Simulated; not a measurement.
# F-SiC-F chair monolayer: gap against applied field, fitted and tested on a withheld row

System: F-SiC-F chair monolayer, 2 F, 1 C and 1 Si in the cell. Cell as run: a = 3.153, b = 3.153, c = 21.606 Å, angles 90.0, 90.0, 120.0°, 4 atoms. From the study “F-SiC-F chair monolayer in a perpendicular field”.

Method: plane-wave DFT, PBE-D3(BJ), built-in PAW; response to a field along the normal, atoms held. The program's warnings: xc potential rough in thin density. Semilocal functionals give gaps that are too small, and excitons are not included.

The smaller of the gaps on the path and on the k-mesh, counted as 0 under 0.03 eV.

Results; the value marked ? is withheld:

```
applied field (V/Å)  gap (eV)
               -0.2    1.9346
               -0.1    1.9380
                  0    1.9408
                0.1    1.9432
                0.2         ?
               0.35    1.9468
```

Q: Fit the rows given and predict the gap at applied field = 0.2 V/Å.

**Law.** A field shifts band edges to first order where they sit on different layers and to second order through mixing, so the gap is fitted as a parabola in the field. In symbols, E_g = c0 + c1 F + c2 F², with gap in eV.

**Fit.** Least squares on 5 rows gives c0 = 1.94084, c1 = 0.026022 and c2 = -0.025642.

```
applied field (V/Å)  computed      fit  computed − fit
               -0.2    1.9346  1.93461        -0.00001
               -0.1    1.9380  1.93798         0.00002
                  0    1.9408  1.94084        -0.00004
                0.1    1.9432  1.94319         0.00001
               0.35    1.9468  1.94681        -0.00001
```

The linear term is 0.026 eV per V/Å and the quadratic one -0.0256 eV per (V/Å)².

**Prediction.** At applied field = 0.2 V/Å the law predicts 1.94502 eV. The computed value is 1.9450 eV, within one unit of its last digit of the prediction. The row lies between fitted rows, so this is an interpolation. The miss is of the size of the rounding of the printed values.

Measured cost of this study's runs, whether or not they are used above (PBE-D3(BJ), SiCF2, 4 atoms, k-mesh 18×18×1, cutoff 420 eV), all on 2 threads of Intel Xeon Platinum 8375C at 2.90GHz (Ice Lake), shared host:

| run | runs | wall time |
| --- | --- | --- |
| SCF, bands and DOS | 2 | 28 to 29 s each |
| SCF and bands | 4 | 7.3 to 7.4 s each |

[Logs are printed without paths, hosts, clocks, repeated set-up lines and the standing remarks that a program may print on its own settings, such as how far it seeks lower states.]

[Hosts, paths, dates, database ids (printed as entryN), source tags and the programs' standing remarks are cut or masked in the printed files.]

[Maps of the electrostatic potential energy from the program leave out the sawtooth potential of an applied field or a dipole correction, so their vacuum need not be flat; planar profiles and work functions include it.]
